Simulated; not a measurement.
## The 1T-NiSe2 bilayer (AA) between two gates

How do the bands of the 1T-NiSe2 bilayer (AA) follow a displacement field between two gates?

Method: plane-wave DFT, PBE-D3(BJ), built-in PAW.

### 1. Set-up

The cell holds 6 atoms: 4 Se and 2 Ni. Cell: a = 3.550 Å, b = 3.550 Å, c = 46.183 Å, α = 90.0°, β = 90.0°, γ = 120.0°. Regions: layer 1: 1T-NiSe2, 3 atoms (2 Se and 1 Ni); layer 2: 1T-NiSe2, 3 atoms (2 Se and 1 Ni). Vacuum lies along c.

### 2. Relaxing the slab

The starting cell is a guess, so the in-plane lattice and the atoms are relaxed first, with the slab cut off from its images along the normal.

The input, input.yaml:

```yaml
crystal:
  lattice:
    - [3.55, 0.0, 0.0]
    - [-1.775, 3.0743901834, 0.0]
    - [0.0, 0.0, 46.1829680623]
  atoms:
    - { symbol: Se, position: [0.6666666667, 0.3333333333, 0.4179029805] }
    - { symbol: Ni, position: [0.0, 0.0, 0.442170412] }
    - { symbol: Se, position: [0.3333333333, 0.6666666667, 0.4664378435] }
    - { symbol: Se, position: [0.6666666667, 0.3333333333, 0.5335621565] }
    - { symbol: Ni, position: [0.0, 0.0, 0.557829588] }
    - { symbol: Se, position: [0.3333333333, 0.6666666667, 0.5820970195] }
  periodic: [true, true, false]
kpoints:
  mp_grid: { grid: [12, 12, 1] }
hamiltonian:
  xc: pbe
  dispersion: d3bj
scf:
  occupations: { method: fermi_dirac, width: 0.05 }
  convergence: { dr2_threshold: 1.0e-09 }
relax:
  f_tol: 0.004
  max_steps: 90
  cell: {}
output:
  write_potential: true
  write_density: true
  volumetric_format: npy
```

Started as:

```
dft run input.yaml --threads 4 --pin off --max-ram 8192MiB --backend cpu --events-out ev --progress --plain --runs-dir out
```

Numbers of over 12 decimals in the logs are rounded to 6 here.

The program printed:

```text
Warning: relax.cell: scf.convergence.dr2_threshold = 1e-9 eV is looser than the 1.94073785043e-10 eV advised for a relaxation that steers and ends on the stress (1e-10 eV for each atom of the cell: 6, times the square of relax.cell.stress_2d_tol = 0.05 N/m over 17.6 Å (the atoms' height at the walk's start and 5 Å past either face), 2.844e-2 GPa, over a crystal's default 0.05). What an SCF threshold leaves in a stress goes as its square root, and in the free energy as the threshold itself, and one threshold admits the most on a small cell: [figures from the program's tests cut] Set scf.convergence.dr2_threshold to 1.94073785043e-10 eV or tighter. [rest of the remark cut]
Engine: dft, x86_64-unknown-linux-gnu
Pseudopotentials: kind: paw
Pseudopotential: Se, paw, valence charge 16, recommended cutoff 420 eV (normal), Se.paw
Pseudopotential: Ni, paw, valence charge 18, recommended cutoff 420 eV (normal), Ni.paw
Functional definition: PBE
  parameter kappa = 0.804
  parameter beta = 0.066725
  exchange = pbe_x(kappa = kappa, mu = beta*pi^2/3)
  correlation = pbe_c(beta = beta)
Crystal: 6 atoms, lattice volume = 504.045 Å³
Basis set: ecut = 420 eV, 9713 PW (Γ), exchange–correlation on 48×48×640 points (8 copies of the dense FFT grid, shifted against one another)
Bands: 60, of which v1, the nominal top of the filled ones, is band 50 counted from 1 (49 counted from 0)
Symmetry: 12 space group operations
Space group: P-3m1 (ITA 164), of the structure as read, at distance tolerance 8.0e-5 Å
k-points: 19 of 144
Non-local potential: Se, projectors of the file, l = 0: 2, l = 1: 2, l = 2: 3, l = 3: 1
Non-local potential: Ni, projectors of the file, l = 0: 3, l = 1: 2, l = 2: 3, l = 3: 1
PAW form: soft (Blöchl's): semilocal exchange-correlation on the pseudo side does not see the compensation charge
PAW one-centre angular grid: Se, 590 points (default); XC on 64 Gauss nodes
PAW one-centre angular grid: Ni, 590 points (default); XC on 64 Gauss nodes
Initial density: superposition of atomic densities (neutral atoms: chi_scale 0, normalization atom), corrected by the library's trained network
Initial wavefunctions: pseudopotential atomic-orbital guess
Functional: x = pbe(κ = 0.804, μ = 0.219515), c = pbe(β = 0.066725)
SCF iter   1: F=—  HF=-33558.909314 eV  |F-HF|=—  |Δ(HF+E_count)|=         —  Δρ=2.96e-3  dr2=3.74e-2  ethr=1.77e-3  ⟨swp⟩=14.3  Hψ=6206  notcnv=0  defer=18
preconditioner: auto → LDOS  [metal: Δε(μ)=0.040 eV  Ē_g=9.156 eV  σ=0.050 eV  W_gap=0.20  n_scr=60 (ndim 8)  ℏωp=11.0 eV  f_vac=0.761  D(μ)=2.33/eV (n_scr^D=12)  β→1.0]
SCF iter   2: F=—  HF=-33558.898693 eV  |F-HF|=—  |Δ(HF+E_count)|=   1.06e-2  Δρ=3.58e-3  dr2=4.49e-2  ethr=3.74e-5  ⟨swp⟩=3.7  Hψ=3065  notcnv=0  defer=34
SCF iter   3: F=—  HF=-33558.896717 eV  |F-HF|=—  |Δ(HF+E_count)|=   1.98e-3  Δρ=1.24e-3  dr2=5.12e-3  ethr=3.74e-5  ⟨swp⟩=3.1  Hψ=1788  notcnv=0  defer=34
SCF iter   4: F=—  HF=-33558.896243 eV  |F-HF|=—  |Δ(HF+E_count)|=   4.74e-4  Δρ=6.70e-5  dr2=3.57e-5  ethr=5.12e-6  ⟨swp⟩=3.1  Hψ=1837  notcnv=0  defer=34
SCF iter   5: F=—  HF=-33558.896258 eV  |F-HF|=—  |Δ(HF+E_count)|=   1.53e-5  Δρ=1.75e-5  dr2=3.43e-6  ethr=3.57e-8  ⟨swp⟩=3.4  Hψ=2050  notcnv=0  defer=34
SCF iter   6: F=—  HF=-33558.896322 eV  |F-HF|=—  |Δ(HF+E_count)|=   6.39e-5  Δρ=2.65e-5  dr2=2.36e-6  ethr=3.43e-9  ⟨swp⟩=3.1  Hψ=2450  notcnv=0  defer=34
SCF iter   7: F=—  HF=-33558.896322 eV  |F-HF|=—  |Δ(HF+E_count)|=   4.00e-8  Δρ=5.50e-6  dr2=1.23e-7  ethr=2.36e-9  ⟨swp⟩=2.6  Hψ=1746  notcnv=0  defer=34
SCF iter   8: F=—  HF=-33558.896323 eV  |F-HF|=—  |Δ(HF+E_count)|=   3.12e-7  Δρ=8.87e-7  dr2=5.74e-9  ethr=1.23e-10  ⟨swp⟩=2.7  Hψ=1884  notcnv=0  defer=34
SCF iter   9: F=—  HF=-33558.896323 eV  |F-HF|=—  |Δ(HF+E_count)|=   1.07e-7  Δρ=1.05e-6  dr2=4.29e-9  ethr=1.00e-12  ⟨swp⟩=12.3  Hψ=9019  notcnv=0
SCF iter  10: F=-33558.896323 eV  HF=-33558.896323 eV  |F-HF|=1.08e-8  |Δ(HF+E_count)|=   7.98e-9  Δρ=2.51e-7  dr2=1.95e-10  ethr=1.00e-12  ⟨swp⟩=9.0  Hψ=7626  notcnv=0
SCF 1 converged in 10 iterations: F = -33558.896323 eV  dr2 = 1.95e-10
  greatest PAW one-centre occupation: 1.000 electrons in one spin orbital (limit 2), on the Ni atom at site 4 (counted from 0), in its partial waves of l = 1
relax step   1: F+E_penalty+E_count = -33558.89632261 eV  Δ(F+E_penalty+E_count) = +0.000e0 eV  max|allowed force component| = 1.327e0 eV/Å  Δτ_max = 0.0000 Å  P = +4.149 N/m  Ω = 504.045 Å³  fix = [c, alpha, beta]  reactions: c +0.000 N/m  (10 SCF iters, accepted)
Crystal: 6 atoms, lattice volume = 492.691 Å³
Basis set: ecut = 420 eV, 9569 PW (Γ), exchange–correlation on 48×48×640 points (8 copies of the dense FFT grid, shifted against one another)
Initial density: handed on by an earlier stage of this run
Initial wavefunctions: those handed on with the density
iter 1 solved again at ethr=7.65e-5 eV; its pass at ethr=3.10e-3 eV (dr2=7.65e-2 eV) is discarded
SCF iter   1: F=—  HF=-33559.229183 eV  |F-HF|=—  |Δ(HF+E_count)|=         —  Δρ=8.69e-3  dr2=7.79e-2  ethr=7.65e-5  ⟨swp⟩=4.2  Hψ=6817  notcnv=0
preconditioner: auto → LDOS  [metal: Δε(μ)=0.028 eV  Ē_g=8.987 eV  σ=0.050 eV  W_gap=0.14  n_scr=60 (ndim 8)  ℏωp=11.1 eV  f_vac=0.758  D(μ)=2.67/eV (n_scr^D=14)  β→1.0]
SCF iter   2: F=—  HF=-33559.255463 eV  |F-HF|=—  |Δ(HF+E_count)|=   2.63e-2  Δρ=1.97e-3  dr2=2.11e-2  ethr=7.65e-5  ⟨swp⟩=3.7  Hψ=2681  notcnv=0
SCF iter   3: F=—  HF=-33559.251904 eV  |F-HF|=—  |Δ(HF+E_count)|=   3.56e-3  Δρ=9.77e-4  dr2=3.75e-3  ethr=2.11e-5  ⟨swp⟩=3.7  Hψ=2862  notcnv=0  defer=7
SCF iter   4: F=—  HF=-33559.251079 eV  |F-HF|=—  |Δ(HF+E_count)|=   8.25e-4  Δρ=4.41e-4  dr2=6.88e-4  ethr=3.75e-6  ⟨swp⟩=3.3  Hψ=2407  notcnv=0  defer=10
SCF iter   5: F=—  HF=-33559.251047 eV  |F-HF|=—  |Δ(HF+E_count)|=   3.21e-5  Δρ=1.31e-4  dr2=5.56e-5  ethr=6.88e-7  ⟨swp⟩=1.9  Hψ=1517  notcnv=0  defer=10
SCF iter   6: F=—  HF=-33559.251103 eV  |F-HF|=—  |Δ(HF+E_count)|=   5.60e-5  Δρ=4.28e-5  dr2=6.46e-6  ethr=5.56e-8  ⟨swp⟩=2.4  Hψ=1770  notcnv=0  defer=10
SCF iter   7: F=—  HF=-33559.251159 eV  |F-HF|=—  |Δ(HF+E_count)|=   5.59e-5  Δρ=6.72e-6  dr2=2.33e-7  ethr=6.46e-9  ⟨swp⟩=2.6  Hψ=1667  notcnv=0  defer=11
SCF iter   8: F=—  HF=-33559.251160 eV  |F-HF|=—  |Δ(HF+E_count)|=   1.01e-6  Δρ=5.31e-6  dr2=9.64e-8  ethr=2.33e-10  ⟨swp⟩=3.0  Hψ=2020  notcnv=0  defer=11
SCF iter   9: F=—  HF=-33559.251160 eV  |F-HF|=—  |Δ(HF+E_count)|=   4.36e-8  Δρ=1.60e-6  dr2=9.52e-9  ethr=9.64e-11  ⟨swp⟩=2.0  Hψ=1575  notcnv=0  defer=12
[...]
SCF iter   8: F=—  HF=-33559.314990 eV  |F-HF|=—  |Δ(HF+E_count)|=   7.93e-6  Δρ=5.68e-6  dr2=1.23e-7  ethr=4.65e-10  ⟨swp⟩=2.9  Hψ=1969  notcnv=0  defer=37
SCF iter   9: F=—  HF=-33559.314990 eV  |F-HF|=—  |Δ(HF+E_count)|=   2.74e-7  Δρ=7.83e-7  dr2=1.74e-9  ethr=1.23e-10  ⟨swp⟩=3.1  Hψ=1981  notcnv=0  defer=38
SCF iter  10: F=—  HF=-33559.314990 eV  |F-HF|=—  |Δ(HF+E_count)|=   1.46e-7  Δρ=7.65e-7  dr2=1.93e-9  ethr=1.00e-12  ⟨swp⟩=11.9  Hψ=8614  notcnv=0
SCF iter  11: F=-33559.314990 eV  HF=-33559.314990 eV  |F-HF|=1.55e-9  |Δ(HF+E_count)|=   1.56e-8  Δρ=2.57e-7  dr2=2.16e-10  ethr=1.00e-12  ⟨swp⟩=8.5  Hψ=7158  notcnv=0
SCF 3 converged in 11 iterations: F = -33559.314990 eV  dr2 = 2.16e-10
relax step   3: F+E_penalty+E_count = -33559.31499031 eV  Δ(F+E_penalty+E_count) = -6.383e-2 eV  max|allowed force component| = 1.148e-1 eV/Å  Δτ_max = 0.1939 Å  P = +0.529 N/m  Ω = 491.745 Å³  energy of the carried Pulay correction = +4.259e-4 eV  fix = [c, alpha, beta]  reactions: c +0.000 N/m  (11 SCF iters, accepted)
[...]
relax step   4: F+E_penalty+E_count = -33559.31917659 eV  Δ(F+E_penalty+E_count) = -4.186e-3 eV  max|allowed force component| = 3.798e-2 eV/Å  Δτ_max = 0.0160 Å  P = +0.229 N/m  Ω = 495.125 Å³  energy of the carried Pulay correction = +3.078e-4 eV  fix = [c, alpha, beta]  reactions: c +0.000 N/m  (8 SCF iters, accepted)
[...]
relax step   5: F+E_penalty+E_count = -33559.31999344 eV  Δ(F+E_penalty+E_count) = -8.169e-4 eV  max|allowed force component| = 8.841e-3 eV/Å  Δτ_max = 0.0242 Å  P = -0.046 N/m  Ω = 498.312 Å³  energy of the carried Pulay correction = +1.972e-4 eV  fix = [c, alpha, beta]  reactions: c -0.000 N/m  (8 SCF iters, accepted)
[...]
relax step   6: F+E_penalty+E_count = -33559.32006809 eV  Δ(F+E_penalty+E_count) = -7.465e-5 eV  max|allowed force component| = 1.454e-3 eV/Å  Δτ_max = 0.0051 Å  P = -0.001 N/m  Ω = 497.696 Å³  energy of the carried Pulay correction = +2.185e-4 eV  fix = [c, alpha, beta]  reactions: c -0.000 N/m  (7 SCF iters, accepted)
Initial wavefunctions: pseudopotential atomic-orbital guess (no wavefunctions were taken with the density)
iter 1 solved again at ethr=1.42e-6 eV; its pass at ethr=3.10e-3 eV (dr2=1.42e-3 eV) is discarded
SCF iter   1: F=—  HF=-33559.319824 eV  |F-HF|=—  |Δ(HF+E_count)|=         —  Δρ=7.49e-6  dr2=1.02e-7  ethr=1.42e-6  ⟨swp⟩=5.4  Hψ=10147  notcnv=0
eigensolver tolerance schedule: the retry pair's looser diagonalisation over-reported the residual by 13958.35 of it (diagonalisation noise at an unbounded share of the residual, at the tolerance the schedule requests for it); recorded, not acted on — ethr = c·dr2/N_el stays at c = 1.0e-1
preconditioner: auto → LDOS  [metal: Δε(μ)=0.023 eV  Ē_g=9.072 eV  σ=0.050 eV  W_gap=0.12  n_scr=60 (ndim 8)  ℏωp=11.0 eV  f_vac=0.767  D(μ)=2.88/eV (n_scr^D=14)  β→1.0]
SCF iter   2: F=—  HF=-33559.319877 eV  |F-HF|=—  |Δ(HF+E_count)|=   5.26e-5  Δρ=4.27e-5  dr2=5.48e-6  ethr=1.02e-10  ⟨swp⟩=5.6  Hψ=4189  notcnv=0
SCF iter   3: F=—  HF=-33559.319875 eV  |F-HF|=—  |Δ(HF+E_count)|=   1.26e-6  Δρ=1.28e-5  dr2=5.23e-7  ethr=1.02e-10  ⟨swp⟩=2.9  Hψ=2514  notcnv=0
SCF iter   4: F=—  HF=-33559.319876 eV  |F-HF|=—  |Δ(HF+E_count)|=   4.85e-7  Δρ=4.67e-6  dr2=7.07e-8  ethr=1.02e-10  ⟨swp⟩=2.7  Hψ=2243  notcnv=0
iter 5 met the thresholds in force, and the SCF goes on: an eigenvalue changes by 6.47 meV, over its tolerance of 1.13 meV (output.eigenvalues, Limitations)
SCF iter   5: F=-33559.319876 eV  HF=-33559.319876 eV  |F-HF|=4.82e-8  |Δ(HF+E_count)|=   5.01e-9  Δρ=2.56e-7  dr2=3.42e-10  ethr=1.00e-12  ⟨swp⟩=16.2  Hψ=10689  notcnv=0
SCF iter   6: F=-33559.319876 eV  HF=-33559.319876 eV  |F-HF|=9.38e-9  |Δ(HF+E_count)|=   3.92e-8  Δρ=6.15e-8  dr2=8.24e-12  ethr=1.00e-12  ⟨swp⟩=9.6  Hψ=7929  notcnv=0
SCF 7 converged in 6 iterations: F = -33559.319876 eV  dr2 = 8.24e-12
relax step   7: F+E_penalty+E_count = -33559.31987593 eV  Δ(F+E_penalty+E_count) = +1.922e-4 eV  max|allowed force component| = 1.410e-3 eV/Å  Δτ_max = 0.0000 Å  P = -0.002 N/m  Ω = 497.696 Å³  fix = [c, alpha, beta]  reactions: c -0.000 N/m  stress off target by 2.07e-3 N/m on what of the cell is left free  SCF on the basis re-selected at this cell (its energy is not comparable with the rows above)  (6 SCF iters)
basis re-selected at this cell: Δ(F+E_penalty+E_count) = +1.922e-4 eV, ΔP = -0.001 N/m vs the last step (what re-selecting the basis moved, of the pressure what is left beyond the Pulay correction that the steps carried, after the strain that the cell walked since its last selection, with what the two solves' SCF thresholds leave and, on support functions, any second-order correction that the steps lacked; it is no m [...]
SCF converged after 6 iterations
an eigenvalue changed by more than its tolerance at an iteration that met the thresholds in force, so the SCF went on 1 time: the last check found none over its tolerance
Free energy (F): -33559.319876 eV
Harris-Foulkes:  -33559.319876 eV  (|F-HF|=9.38e-9)
Internal energy: -33559.296416 eV  (E = F + TS)
E sigma→0 (E₀):  -33559.308146 eV
Entropy (-TS):   -0.023460 eV (-3.910 meV/atom)
Fermi energy:    -5.064774 eV
--- Per-component energies (eV) ---
  E_band       = -3834.530823
  E_kinetic    = 1038.418399
  E_local      = -733151.248055  (includes V_loc(G=0)·N_el)
  E_nonlocal   = -1110.018132
  E_hartree    = 365088.309603
  E_xc         = -586.575877
  E_vxc        = -611.758124  (∫ρ·V_xc dr)
  E_paw        = -10905.617085  (= ΣΔE_a)
  E_vpaw       = -176.543575  (= ΣTr[D̂ρ^β])
  E_aug_tail   = -0.001275  (compensation charges beyond the density's cutoff)
  E_ewald      = 346069.498695
  E_disp       = -2.062690  (pairwise vdW)
  E_smearing   = -0.023460  (= −TS)
  E_closure    = -0.000000  (closes the sum)
  Σ components = -33559.319876   (vs F -33559.319876, Δ=0.00e0)
--- Forces (eV/Å), atoms counted from 1 ---
  atom   1  Se     0.00000000     0.00000000     0.00068900
  atom   2  Ni     0.00000000    -0.00000000     0.00068206
  atom   3  Se    -0.00000000     0.00000000    -0.00141013
  atom   4  Se     0.00000000     0.00000000     0.00141013
  atom   5  Ni     0.00000000     0.00000000    -0.00068206
  atom   6  Se    -0.00000000     0.00000000    -0.00068900
  max |Σ_I F_I| component: 1.16e-18 eV/Å
--- 2D stress c σ (N/m, compression-positive) ---
       -0.002068      -0.000000      -0.000000
       -0.000000      -0.002068      -0.000000
       -0.000000      -0.000000      -0.000000
  P = ½ c Tr σ = -0.0021 N/m
--- Band table (eV; the first three rows and the last of 19) ---
  k-point 0: bands = [... 46 lower, -5.4218, -5.0605, -5.0605, -4.3456, -3.7347, -3.7347, -3.3758, -3.3758, ... 6 higher]
  k-point 1: bands = [... 46 lower, -5.5429, -5.4525, -5.1510, -4.3382, -3.9556, -3.7993, -3.7320, -3.3875, ... 6 higher]
  k-point 2: bands = [... 46 lower, -5.8568, -5.7601, -5.4400, -5.2084, -4.5212, -3.9234, -3.7421, -3.3991, ... 6 higher]
  k-point 18: bands = [... 46 lower, -6.8293, -6.8293, -6.5920, -6.5920, -5.0167, -5.0167, -3.7485, -3.7485, ... 6 higher]
  the weakly bound empty levels are not read free of the cell's end (no_gap_told)
--- Relaxed structure (6 steps of the walk, 6 accepted, 1 SCFs on fresh bases) ---
  F+E_penalty+E_count = -33559.31987593 eV   max|allowed force component| = 1.410e-3 eV/Å   (the final SCF, on the basis selected at the relaxed cell)
  cell:  # Å, volume = 497.6963 Å³
    - [3.527573, 0, 0]
    - [-1.763786, 3.054968, 0]
    - [0, 0, 46.1829680623]
  atoms:
    - { symbol: Se, position: [0.666667, 0.333333, 0.421174] }
    - { symbol: Ni, position: [1.7257431072318602e-18, 3.451486214463721e-18, 0.448379] }
    - { symbol: Se, position: [0.333333, 0.666667, 0.474771] }
    - { symbol: Se, position: [0.666667, 0.333333, 0.525229] }
    - { symbol: Ni, position: [-1.7257431072318602e-18, -3.4514862144637204e-18, 0.551621] }
    - { symbol: Se, position: [0.333333, 0.666667, 0.578826] }
```

It took 37 s on 4 threads of Intel Xeon 6975P-C (Granite Rapids), shared host; peak memory 1.3 GiB.

This run has no spin polarisation, although Ni can carry a moment.

The steps of the relaxation:

| step | energy less that of the first step (eV) | largest force component (eV/Å) | volume (Å³) |
| --- | --- | --- | --- |
| 1 | 0.0000 | 1.3267 | 504.04 |
| 2 | -0.3548 | 0.2203 | 492.69 |
| 3 | -0.4187 | 0.1148 | 491.74 |
| 4 | -0.4229 | 0.0380 | 495.12 |
| 5 | -0.4237 | 0.0088 | 498.31 |
| 6 | -0.4237 | 0.0015 | 497.70 |
| 7* | -0.4236 | 0.0014 | 497.70 |

Relaxation steps marked * repeat the geometry before them on a plane-wave basis chosen anew for their cell, so energy and pressure can jump there.

Forces are held to the 12 operations that the run works with; a distortion that breaks them can't arise in this run.

| cell as run | before | after | change |
| --- | --- | --- | --- |
| a (Å) | 3.550 | 3.528 | -0.6 % |
| b (Å) | 3.550 | 3.528 | -0.6 % |

The atoms that moved most (Å, along periodic axes as changes of fractional coordinates times the final cell, across vacuum about the mean position):

| atom | dx | dy | dz | length |
| --- | --- | --- | --- | --- |
| Se3 | 0.000 | 0.000 | 0.385 | 0.385 |
| Se4 | 0.000 | 0.000 | -0.385 | 0.385 |
| Ni5 | 0.000 | 0.000 | -0.287 | 0.287 |
| Ni2 | 0.000 | 0.000 | 0.287 | 0.287 |
| Se6 | 0.000 | 0.000 | -0.151 | 0.151 |
| Se1 | 0.000 | 0.000 | 0.151 | 0.151 |

The relaxed structure:

```xyz
6
Lattice="3.5276 0.0000 0.0000 -1.7638 3.0550 0.0000 0.0000 0.0000 46.1830" Properties=species:S:1:pos:R:3
Se    1.7638    1.0183   19.4511
Ni    0.0000    0.0000   20.7075
Se    0.0000    2.0366   21.9263
Se    1.7638    1.0183   24.2566
Ni    0.0000    0.0000   25.4755
Se    0.0000    2.0366   26.7319
```

Numbers from this step:

* energy at zero smearing: -33559.3081 eV

The lattice constant a goes from 3.550 to 3.528 Å.

[end of part 1 of 3]

[Logs are printed without paths, hosts, clocks, repeated set-up lines and the standing remarks that a program may print on its own settings, such as how far it seeks lower states.]

[Hosts, paths, dates, database ids (printed as entryN), source tags and the programs' standing remarks are cut or masked in the printed files.]

[Maps of the electrostatic potential energy from the program leave out the sawtooth potential of an applied field or a dipole correction, so their vacuum need not be flat; planar profiles and work functions include it.]
